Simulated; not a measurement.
# Calculated records

**YAlB in the AlB2 type: Migdal–Eliashberg transition temperature**

Symmetry: P-6m2, No. 187, hexagonal system. The conventional cell has a = 3.776 Å, b = 3.776 Å, c = 4.074 Å, α = 90.00°, β = 90.00°, γ = 120.00°. Nearest to Y lie 6 B at 2.98 Å and 6 Al at 2.98 Å. Nearest to B lie 3 Al at 2.18 Å and 6 Y at 2.98 Å. Nearest to Al lie 3 B at 2.18 Å and 6 Y at 2.98 Å. Farther neighbours are not listed.

```xyz
3
Lattice="3.7759 0.0000 0.0000 -1.8880 3.2701 0.0000 0.0000 0.0000 4.0739" Properties=species:S:1:pos:R:3 pbc="T T T"
Y     0.0000    0.0000    0.0000
B     0.0000    2.1800    2.0369
Al    1.8880    1.0900    2.0369
```

* method: DFT PBE, scalar-relativistic, plane waves, PAW; PAW set soft_1
* program: unnamed code
* settings of one run: cutoff 420 eV, 9×9×8 k-mesh, Methfessel-Paxton occupations, smearing width 0.2 eV, 12×12×12 scattering mesh, 3×3×2 q-mesh, PAW set soft 1
* cost: 9 runs, 10 min in all on 4 threads of Intel Xeon at 2.80GHz (Skylake/Cascade Lake), shared host (the runs of this entry)
* notes: The structure was built from a prototype and need not be the compound’s stable phase. The resistivity is not converged: the component that moves most changes by 53 % between the two finest meshes at 300 K. The structure is a hand-built model. By the run’s own test λ is not converged in the fine mesh: it moves by 10 % between the two finest, and by up to 15 % in the other runs. The run’s transport test calls it not converged in the mesh; ρ(300 K) moves by 53 % in the component that moves most. The compound is a prototype filled by a generator; whether it can be made, and whether it orders so, was not tested. μ* is a typed number, phonons are harmonic, and spin fluctuations are left out; at μ* = 0.13 McMillan’s formula turns 1 % in λ into about 6.1 % in Tc.
* meshes: q 3×3×2, k 9×9×8, scattering 12×12×12
* coupling constant λ: 0.450
* log mean phonon energy ħω_log: 23.4 meV
* Allen–Dynes Tc at μ* = 0.1: 2.14 K
* Allen–Dynes Tc at μ* = 0.13: 1.13 K
* anisotropic Eliashberg Tc at μ* = 0.1: 1.91 K
* anisotropic Eliashberg Tc at μ* = 0.13: 1 K

In the last run (PBE, q 3×3×2, k 9×9×8, scattering 12×12×12), with λ = 0.45 and ħω_log = 23.4 meV, Tc at μ* = 0.13 is 1.1 K by McMillan's formula, 1.1 K by Allen and Dynes's and 1 K by the anisotropic Eliashberg equations. Raising μ* from 0.10 to 0.16 lowers the Allen–Dynes value from 2.1 to 0.49 K.

[Logs are printed without paths, hosts, clocks, repeated set-up lines and the standing remarks that a program may print on its own settings, such as how far it seeks lower states.]

[Hosts, paths, dates, database ids (printed as entryN), source tags and the programs' standing remarks are cut or masked in the printed files.]
